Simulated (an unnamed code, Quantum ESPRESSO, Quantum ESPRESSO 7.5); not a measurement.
**Band edges of F-GeGe-F chair, 1 layer under strain**

Aim: band edges, gap and stiffness of F-GeGe-F chair, 1 layer under biaxial strain.

Program: Quantum ESPRESSO 7.5. Level of theory: plane-wave DFT, PBE, GBRV ultrasoft pseudopotentials (geometry by the unnamed code with PAW datasets; geometry under PBE). Results are calculated unless marked as measured.

## Step 1: Starting point

The cell holds 4 atoms: 2 F and 2 Ge. Its edges and angles: a = 3.960 Å, b = 3.960 Å, c = 19.340 Å, α = 90.0°, β = 90.0°, γ = 120.0°. Vacuum lies along c.

Structure file:

```cif
data_structure
_symmetry_space_group_name_H-M 'P 1'
_symmetry_Int_Tables_number 1
_cell_length_a 3.9600
_cell_length_b 3.9600
_cell_length_c 19.3400
_cell_angle_alpha 90.000
_cell_angle_beta 90.000
_cell_angle_gamma 120.000
_cell_volume 262.65
loop_
_atom_site_label
_atom_site_type_symbol
_atom_site_fract_x
_atom_site_fract_y
_atom_site_fract_z
_atom_site_occupancy
F1 F 0.66667 0.33333 0.38780 1
Ge2 Ge 0.66667 0.33333 0.47932 1
Ge3 Ge 0.33333 0.66667 0.52068 1
F4 F 0.33333 0.66667 0.61220 1
```

This sheet is a model structure: its symmetry is held, and its stability is not tested here.

## Step 2: Relaxation with the unnamed code

A relaxation in the unnamed code fixes the structure of this slab for the runs on it.

Input file input.yaml:

```yaml
crystal:
  lattice:
    - [3.96, 0.0, 0.0]
    - [-1.98, 3.429460599, 0.0]
    - [0.0, 0.0, 19.34]
  atoms:
    - { symbol: F, position: [0.6666666667, 0.3333333333, 0.3877973113] }
    - { symbol: Ge, position: [0.6666666667, 0.3333333333, 0.4793174767] }
    - { symbol: Ge, position: [0.3333333333, 0.6666666667, 0.5206825233] }
    - { symbol: F, position: [0.3333333333, 0.6666666667, 0.6122026887] }
kpoints:
  mp_grid: { grid: [12, 12, 1] }
hamiltonian:
  xc: pbe
scf:
  occupations: { method: fermi_dirac, width: 0.05 }
  convergence: { dr2_threshold: 1.0e-08 }
efield:
  axis: 3
  dipole_correction: true
  ramp_position: 0.97
  ramp_width: 0.04
relax:
  f_tol: 0.01
  cell: { fix: [c, alpha, beta] }
output:
  write_potential: true
  write_density: true
  volumetric_format: npy
```

Run with:

```console
$ dft run input.yaml --threads 4 --pin off --max-ram 8192MiB --backend cpu --events-out ev --progress --plain --runs-dir out
```

Numbers of over 12 decimals in the logs are rounded to 6 here.

The program printed:

```text
Warning: relax.cell: scf.convergence.dr2_threshold = 1e-8 eV is looser than the 4e-10 eV advised for a relaxation that steers and ends on the stress (1e-10 eV for each atom of the cell: 4). What an SCF threshold leaves in a stress goes as its square root, and in the free energy as the threshold itself, and one threshold admits the most on a small cell: [figures from the program's tests cut] Set scf.convergence.dr2_threshold to 4e-10 eV or tighter. The threshold is an SCF's pass mark: one that does not reach it within its budget of iterations ends unconverged, or closes short of it on a stop that the run arms, and scf.convergence.dr2_threshold's page says what that costs each kind of run
Engine: dft, aarch64-unknown-linux-gnu
Pseudopotentials: kind: paw
Pseudopotential: F, paw, valence charge 7, recommended cutoff 420 eV (normal), F.paw
Pseudopotential: Ge, paw, valence charge 14, recommended cutoff 420 eV (normal), Ge.paw
Functional definition: PBE
  parameter kappa = 0.804
  parameter beta = 0.066725
  exchange = pbe_x(kappa = kappa, mu = beta*pi^2/3)
  correlation = pbe_c(beta = beta)
Crystal: 4 atoms, lattice volume = 262.650 Å³
Basis set: ecut = 420 eV, 5177 PW (Γ), exchange–correlation on 54×54×270 points (8 copies of the dense FFT grid, shifted against one another)
Bands: 26, of which v1, the nominal top of the filled ones, is band 21 counted from 1 (20 counted from 0)
Symmetry: 6 space group operations
k-points: 19 of 144 (time reversal used)
Non-local potential: F, projectors of the file, l = 0: 2, l = 1: 2, l = 2: 1
Non-local potential: Ge, projectors of the file, l = 0: 2, l = 1: 2, l = 2: 3, l = 3: 1
PAW form: soft (Blöchl's): semilocal exchange-correlation on the pseudo side does not see the compensation charge
PAW one-centre angular grid: F, 110 points (default); XC on 64 Gauss nodes
PAW one-centre angular grid: Ge, 590 points (default); XC on 64 Gauss nodes
Initial density: superposition of atomic densities (neutral atoms: chi_scale 0, normalization atom), corrected by the library's trained network
Initial wavefunctions: pseudopotential atomic-orbital guess
Functional: x = pbe(κ = 0.804, μ = 0.219515), c = pbe(β = 0.066725)
SCF iter   1: F=—  HF=-10206.312959 eV  |F-HF|=—  |Δ(HF+E_count)|=         —  Δρ=2.85e-3  dr2=1.66e-2  ethr=1.77e-3  p=0.000 e·Å  D=2.23e-4 V/Å  ΔV_dip=-0.00 eV  dr2_dipole=4.13e-8  V_vac-E_F(+/−)=6.45/6.46 eV  ⟨swp⟩=6.5  Hψ=2379  notcnv=0
efield: sawtooth ramp at fractional position 0.9700 (set: `efield.ramp_position`, or a place that a band, a saddle search or an elastic batch's reference lends), width 0.0400; the density the first Hamiltonian is built on has a dipole p = 0.000 e·Å; the dipole correction subtracts the counter field D = 2.23e-4 V/Å, which shifts the + side's vacuum level by -0.00 eV against the − side's; the planar-averaged density in the ramp window peaks in size at 2.4e-5 e/Å³
preconditioner: auto → Resta (q_TF=auto, 2.010 Å⁻¹)  ε∞=1.5  [insulator: Δε(μ)=0.833 eV  Ē_g=20.911 eV  σ=0.050 eV  W_gap=1.00  n_scr=42 (ndim 8)  ℏωp=14.8 eV  f_vac=0.711  D(μ)=0.00/eV (n_scr^D=0)  ε∞_Penn≈1.5  vacuum switching on, ρ_ref=3.2e-2 e/Å³]
SCF iter   2: F=—  HF=-10206.310602 eV  |F-HF|=—  |Δ(HF+E_count)|=   2.36e-3  Δρ=1.50e-3  dr2=4.15e-3  ethr=3.95e-5  p=0.000 e·Å  D=1.06e-4 V/Å  ΔV_dip=-0.00 eV  dr2_dipole=2.74e-8  V_vac-E_F(+/−)=6.40/6.40 eV  ⟨swp⟩=2.1  Hψ=951  notcnv=0  defer=10
SCF iter   3: F=—  HF=-10206.310693 eV  |F-HF|=—  |Δ(HF+E_count)|=   9.12e-5  Δρ=7.90e-4  dr2=1.22e-3  ethr=9.88e-6  p=0.000 e·Å  D=2.51e-5 V/Å  ΔV_dip=-0.00 eV  dr2_dipole=4.40e-9  V_vac-E_F(+/−)=6.41/6.42 eV  ⟨swp⟩=2.0  Hψ=753  notcnv=0  defer=10
SCF iter   4: F=—  HF=-10206.311004 eV  |F-HF|=—  |Δ(HF+E_count)|=   3.11e-4  Δρ=1.22e-4  dr2=3.36e-5  ethr=2.91e-6  p=0.000 e·Å  D=2.68e-5 V/Å  ΔV_dip=-0.00 eV  dr2_dipole=4.20e-9  V_vac-E_F(+/−)=6.41/6.41 eV  ⟨swp⟩=2.1  Hψ=681  notcnv=0  defer=10
SCF iter   5: F=—  HF=-10206.311094 eV  |F-HF|=—  |Δ(HF+E_count)|=   8.93e-5  Δρ=3.21e-5  dr2=1.66e-6  ethr=8.01e-8  p=-0.000 e·Å  D=-3.05e-5 V/Å  ΔV_dip=0.00 eV  dr2_dipole=4.12e-8  V_vac-E_F(+/−)=6.42/6.41 eV  ⟨swp⟩=2.4  Hψ=760  notcnv=0  defer=10
SCF iter   6: F=—  HF=-10206.311134 eV  |F-HF|=—  |Δ(HF+E_count)|=   4.01e-5  Δρ=1.56e-5  dr2=6.38e-7  ethr=3.96e-9  p=0.000 e·Å  D=6.51e-5 V/Å  ΔV_dip=-0.00 eV  dr2_dipole=7.61e-8  V_vac-E_F(+/−)=6.42/6.42 eV  ⟨swp⟩=2.0  Hψ=887  notcnv=0  defer=10
SCF iter   7: F=—  HF=-10206.311134 eV  |F-HF|=—  |Δ(HF+E_count)|=   1.08e-7  Δρ=8.42e-6  dr2=1.86e-7  ethr=1.52e-9  p=-0.000 e·Å  D=-2.10e-5 V/Å  ΔV_dip=0.00 eV  dr2_dipole=2.27e-8  V_vac-E_F(+/−)=6.42/6.42 eV  ⟨swp⟩=2.0  Hψ=630  notcnv=0  defer=10
SCF iter   8: F=—  HF=-10206.311134 eV  |F-HF|=—  |Δ(HF+E_count)|=   1.35e-7  Δρ=2.99e-6  dr2=2.04e-8  ethr=4.42e-10  p=0.000 e·Å  D=1.22e-6 V/Å  ΔV_dip=-0.00 eV  dr2_dipole=2.10e-9  V_vac-E_F(+/−)=6.42/6.42 eV  ⟨swp⟩=1.8  Hψ=527  notcnv=0  defer=10
SCF iter   9: F=-10206.311134 eV  HF=-10206.311134 eV  |F-HF|=2.69e-9  |Δ(HF+E_count)|=   7.51e-8  Δρ=6.28e-7  dr2=9.05e-10  ethr=2.38e-11  p=0.000 e·Å  D=8.78e-6 V/Å  ΔV_dip=-0.00 eV  dr2_dipole=7.56e-11  V_vac-E_F(+/−)=6.42/6.42 eV  ⟨swp⟩=8.5  Hψ=2959  notcnv=0
SCF 1 converged in 9 iterations: F = -10206.311134 eV  dr2 = 9.05e-10
  greatest PAW one-centre occupation: 0.999 electrons in one spin orbital (limit 2), on the Ge atom at site 2 (counted from 0), in its partial waves of l = 2
relax step   1: F+E_penalty+E_count = -10206.31113403 eV  Δ(F+E_penalty+E_count) = +0.000e0 eV  max|allowed force component| = 3.016e-1 eV/Å  Δτ_max = 0.0000 Å  P = +1.053 GPa  Ω = 262.650 Å³  fix = [c, alpha, beta]  reactions: c -0.792 GPa  (9 SCF iters, accepted)
Crystal: 4 atoms, lattice volume = 288.890 Å³
Basis set: ecut = 420 eV, 5579 PW (Γ), exchange–correlation on 54×54×270 points (8 copies of the dense FFT grid, shifted against one another)
Initial density: handed on by an earlier stage of this run
Initial wavefunctions: those handed on with the density
iter 1 solved again at ethr=5.55e-4 eV; its pass at ethr=3.10e-3 eV (dr2=2.33e-1 eV) is discarded
SCF iter   1: F=—  HF=-10206.561799 eV  |F-HF|=—  |Δ(HF+E_count)|=         —  Δρ=1.63e-2  dr2=2.34e-1  ethr=5.55e-4  p=-0.000 e·Å  D=-2.06e-5 V/Å  ΔV_dip=0.00 eV  dr2_dipole=5.96e-10  V_vac-E_F(+/−)=6.92/6.92 eV  ⟨swp⟩=1.0  Hψ=3169  notcnv=0
[...]
relax step   7: F+E_penalty+E_count = -10206.59889950 eV  Δ(F+E_penalty+E_count) = -6.544e-3 eV  max|allowed force component| = 2.908e-2 eV/Å  Δτ_max = 0.0130 Å  P = +0.066 GPa  Ω = 304.552 Å³  energy of the carried Pulay correction = -5.724e-3 eV  fix = [c, alpha, beta]  reactions: c +0.010 GPa  (6 SCF iters, accepted)
[...]
relax step   8: F+E_penalty+E_count = -10206.59603971 eV  Δ(F+E_penalty+E_count) = +2.860e-3 eV  max|allowed force component| = 5.553e-3 eV/Å  Δτ_max = 0.0021 Å  P = -0.033 GPa  Ω = 308.581 Å³  energy of the carried Pulay correction = -8.978e-3 eV  fix = [c, alpha, beta]  reactions: c +0.013 GPa  (7 SCF iters, accepted)
[...]
relax step   9: F+E_penalty+E_count = -10206.59770962 eV  Δ(F+E_penalty+E_count) = -1.670e-3 eV  max|allowed force component| = 1.236e-3 eV/Å  Δτ_max = 0.0022 Å  P = +0.003 GPa  Ω = 306.943 Å³  energy of the carried Pulay correction = -7.613e-3 eV  fix = [c, alpha, beta]  reactions: c +0.010 GPa  (5 SCF iters, accepted)
iter 1 solved again at ethr=1.92e-7 eV; its pass at ethr=3.10e-3 eV (dr2=8.08e-5 eV) is discarded
SCF iter   1: F=—  HF=-10206.582880 eV  |F-HF|=—  |Δ(HF+E_count)|=         —  Δρ=5.05e-4  dr2=3.09e-5  ethr=1.92e-7  p=-0.000 e·Å  D=-1.80e-5 V/Å  ΔV_dip=0.00 eV  dr2_dipole=1.11e-14  V_vac-E_F(+/−)=7.02/7.02 eV  ⟨swp⟩=3.1  Hψ=3841  notcnv=0
efield: sawtooth ramp at fractional position 0.9700 (set: `efield.ramp_position`, or a place that a band, a saddle search or an elastic batch's reference lends), width 0.0400; the density the first Hamiltonian is built on has a dipole p = -0.000 e·Å; the dipole correction subtracts the counter field D = -1.80e-5 V/Å, which shifts the + side's vacuum level by +0.00 eV against the − side's; the planar-averaged density in the ramp window peaks in size at 1.8e-5 e/Å³
preconditioner: auto → LDOS  [insulator: Δε(μ)=0.870 eV  Ē_g=20.537 eV  σ=0.050 eV  W_gap=0.67  n_scr=54 (ndim 8)  ℏωp=13.7 eV  f_vac=0.732  D(μ)=0.21/eV (n_scr^D=2)  ε∞_Penn≈1.4  β→1.0]
SCF iter   2: F=—  HF=-10206.606327 eV  |F-HF|=—  |Δ(HF+E_count)|=   2.34e-2  Δρ=7.92e-5  dr2=1.13e-5  ethr=7.35e-8  p=-0.000 e·Å  D=-1.83e-5 V/Å  ΔV_dip=0.00 eV  dr2_dipole=1.96e-14  V_vac-E_F(+/−)=7.03/7.03 eV  ⟨swp⟩=3.3  Hψ=1175  notcnv=0  defer=1
SCF iter   3: F=—  HF=-10206.606238 eV  |F-HF|=—  |Δ(HF+E_count)|=   8.85e-5  Δρ=5.26e-5  dr2=6.27e-6  ethr=2.70e-8  p=-0.000 e·Å  D=-1.82e-5 V/Å  ΔV_dip=0.00 eV  dr2_dipole=2.77e-14  V_vac-E_F(+/−)=7.02/7.02 eV  ⟨swp⟩=2.0  Hψ=711  notcnv=0  defer=1
SCF iter   4: F=—  HF=-10206.606204 eV  |F-HF|=—  |Δ(HF+E_count)|=   3.46e-5  Δρ=4.96e-6  dr2=7.45e-8  ethr=1.49e-8  p=-0.000 e·Å  D=-1.83e-5 V/Å  ΔV_dip=0.00 eV  dr2_dipole=5.65e-14  V_vac-E_F(+/−)=7.02/7.02 eV  ⟨swp⟩=2.0  Hψ=638  notcnv=0  defer=1
SCF iter   5: F=—  HF=-10206.606213 eV  |F-HF|=—  |Δ(HF+E_count)|=   9.40e-6  Δρ=2.17e-6  dr2=1.12e-8  ethr=2.38e-11  p=-0.000 e·Å  D=-1.82e-5 V/Å  ΔV_dip=0.00 eV  dr2_dipole=3.64e-14  V_vac-E_F(+/−)=7.02/7.02 eV  ⟨swp⟩=12.1  Hψ=3539  notcnv=0
SCF iter   6: F=-10206.606214 eV  HF=-10206.606214 eV  |F-HF|=1.36e-8  |Δ(HF+E_count)|=   1.21e-6  Δρ=2.72e-7  dr2=1.34e-10  ethr=2.38e-11  p=-0.000 e·Å  D=-1.83e-5 V/Å  ΔV_dip=0.00 eV  dr2_dipole=1.50e-14  V_vac-E_F(+/−)=7.02/7.02 eV  ⟨swp⟩=9.4  Hψ=3104  notcnv=0
SCF 10 converged in 6 iterations: F = -10206.606214 eV  dr2 = 1.34e-10
relax step  10: F+E_penalty+E_count = -10206.60621421 eV  Δ(F+E_penalty+E_count) = -8.505e-3 eV  max|allowed force component| = 1.213e-3 eV/Å  Δτ_max = 0.0000 Å  P = +0.018 GPa  Ω = 306.943 Å³  fix = [c, alpha, beta]  reactions: c -0.001 GPa  stress off target by 2.66e-2 GPa on what of the cell is left free  SCF on the basis re-selected at this cell (its energy is not comparable with the rows above)  (6 SCF iters)
basis re-selected at this cell: Δ(F+E_penalty+E_count) = -8.505e-3 eV, ΔP = +0.015 GPa vs the last step (what re-selecting the basis moved, of the pressure what is left beyond the Pulay correction that the steps carried, after the strain that the cell walked since its last selection, with what the two solves' SCF thresholds leave and, on support functions, any second-order correction that the steps lacked; it is no m [...]
WARN: The output density's exchange-correlation potential varies sharply where the density is thin. Do not read a vacuum level from v_tot or v_xc, or from such a field of the output density. On a cell that repeats whose density bears no net charge and no dipole along the vacuum's axis use v_es (v_loc + v_h of the components); under efield.dipole_correction with no amplitude use v_es + v_field, which holds any externa [...]
SCF converged after 6 iterations
Free energy (F): -10206.606214 eV
Harris-Foulkes:  -10206.606214 eV  (|F-HF|=1.36e-8)
Internal energy: -10206.604378 eV  (E = F + TS)
E sigma→0 (E₀):  -10206.605296 eV
Entropy (-TS):   -0.001837 eV (-0.459 meV/atom)
Fermi energy:    -4.108765 eV
Dipole field:    D = -0.000018 V/Å  (p = -0.000031 e·Å, saw-weighted, corrected)
Work function:   Φ+ = 7.0244 eV   Φ− = 7.0241 eV
Levels:          The Fermi level and band energies are counted from a zero that moves with the ramp; work functions are not
--- Per-component energies (eV) ---
  E_band       = -837.812040
  E_kinetic    = 631.239006
  E_local      = -26305.076293  (includes V_loc(G=0)·N_el)
  E_nonlocal   = 983.838090
  E_hartree    = 12469.448604
  E_xc         = -308.126040
  E_vxc        = -330.167182  (∫ρ·V_xc dr)
  E_paw        = -4440.099301  (= ΣΔE_a)
  E_vpaw       = -756.548086  (= ΣTr[D̂ρ^β])
  E_aug_tail   = 0.004744  (compensation charges beyond the density's cutoff)
  E_efield     = 0.000000  (sawtooth field / dipole correction)
  E_vefield    = 0.000147  (∫n·V_field dr)
  E_ewald      = 6762.166812
  E_smearing   = -0.001837  (= −TS)
  E_closure    = -0.000000  (closes the sum)
  Σ components = -10206.606214   (vs F -10206.606214, Δ=0.00e0)
--- Forces (eV/Å), atoms counted from 1 ---
  atom   1  F      0.00000000     0.00000000     0.00026917
  atom   2  Ge    -0.00000000     0.00000000    -0.00121335
  atom   3  Ge     0.00000000    -0.00000000     0.00121306
  atom   4  F      0.00000000    -0.00000000    -0.00026882
  max |Σ_I F_I| component: 6.82e-8 eV/Å
--- Stress (GPa, compression-positive) ---
        0.026628       0.000000       0.000000
        0.000000       0.026628       0.000000
        0.000000       0.000000      -0.000666
  P = ⅓ Tr σ = 0.0175 GPa (0.175 kbar)
--- Band table (eV; the first three rows and the last of 19) ---
  k-point 0: bands = [... 17 lower, -7.9677, -7.9677, -4.3474, -4.1445, -4.1445, -2.1169, -0.1900, -0.1900, ... 1 higher]
  k-point 1: bands = [... 17 lower, -7.9676, -7.9603, -5.2530, -4.2513, -3.2721, -2.0137, -0.2213, 0.0586, ... 1 higher]
  k-point 2: bands = [... 17 lower, -7.9685, -7.9413, -6.1173, -4.4982, -2.6154, -1.7714, 0.0099, 0.7225, ... 1 higher]
  k-point 18: bands = [... 17 lower, -8.0686, -7.6239, -7.6239, -6.1193, 0.3780, 0.3781, 1.2376, 1.2376, ... 1 higher]
--- Relaxed structure (8 steps of the walk, 8 accepted, 2 SCFs on fresh bases) ---
  F+E_penalty+E_count = -10206.60621421 eV   max|allowed force component| = 1.213e-3 eV/Å   (the final SCF, on the basis selected at the relaxed cell)
  cell:  # Å, volume = 306.9434 Å³
    - [4.280905, 0, 0]
    - [-2.140452, 3.707372, 0]
    - [0, 0, 19.34]
  atoms:
    - { symbol: F, position: [0.666667, 0.333333, 0.393275] }
    - { symbol: Ge, position: [0.666667, 0.333333, 0.484865] }
    - { symbol: Ge, position: [0.333333, 0.666667, 0.515135] }
    - { symbol: F, position: [0.333333, 0.666667, 0.606725] }
```

The job ended after 31 s (4 threads of Arm Neoverse V1, shared host; peak memory 0.62 GiB).

The steps of the relaxation:

```csv
step,energy less that of the first step (eV),largest force component (eV/Å),pressure (GPa),volume (Å³)
1,0.0000,0.3016,1.05,262.65
2,-0.2036,0.2220,0.56,288.89
3,-0.2178,0.1874,-0.26,299.92
4,-0.2262,0.0359,-0.04,296.48
5,-0.2264,0.0021,-0.04,296.19
6*,-0.2812,0.0014,0.26,296.19
7,-0.2878,0.0291,0.07,304.55
8,-0.2849,0.0056,-0.03,308.58
9,-0.2866,0.0012,0.00,306.94
10*,-0.2951,0.0012,0.02,306.94
```

Relaxation steps marked * repeat the geometry before them on a plane-wave basis chosen anew for their cell, so energy and pressure can jump there.

Forces are held to the 6 operations that the run works with; a distortion that breaks them can't arise in this run.

```csv
cell as run,before,after,change
a (Å),3.960,4.281,+8.1 %
b (Å),3.960,4.281,+8.1 %
```

The atoms that moved most (Å, along periodic axes as changes of fractional coordinates times the final cell, across vacuum about the mean position):

```csv
atom,dx,dy,dz,length
Ge2,0.000,0.000,0.107,0.107
Ge3,0.000,0.000,-0.107,0.107
F4,0.000,0.000,-0.106,0.106
F1,0.000,0.000,0.106,0.106
```

Final coordinates:

```xyz
4
Lattice="4.2809 0.0000 0.0000 -2.1405 3.7074 0.0000 0.0000 0.0000 19.3400" Properties=species:S:1:pos:R:3
F     2.1405    1.2358    7.6059
Ge    2.1405    1.2358    9.3773
Ge    0.0000    2.4716    9.9627
F     0.0000    2.4716   11.7341
```

Numbers from this step:

* free energy: -10206.6062 eV
* energy at zero smearing: -10206.6053 eV
* smearing term TS: 0.001837 eV
* Fermi energy: -4.109 eV
* symmetry operations: 6
* work function of the upper face: 7.024 eV
* work function of the lower face: 7.024 eV
* dipole along the normal: -3.08e-5 e·Å

(Continued in part 2 of 3.)

[Logs are printed without paths, hosts, clocks, repeated set-up lines and the standing remarks that a program may print on its own settings, such as how far it seeks lower states.]

[Hosts, paths, dates, database ids (printed as entryN), source tags and the programs' standing remarks are cut or masked in the printed files.]

[Maps of the electrostatic potential energy from the unnamed code leave out the sawtooth potential of an applied field or a dipole correction, so their vacuum need not be flat; planar profiles and work functions include it.]
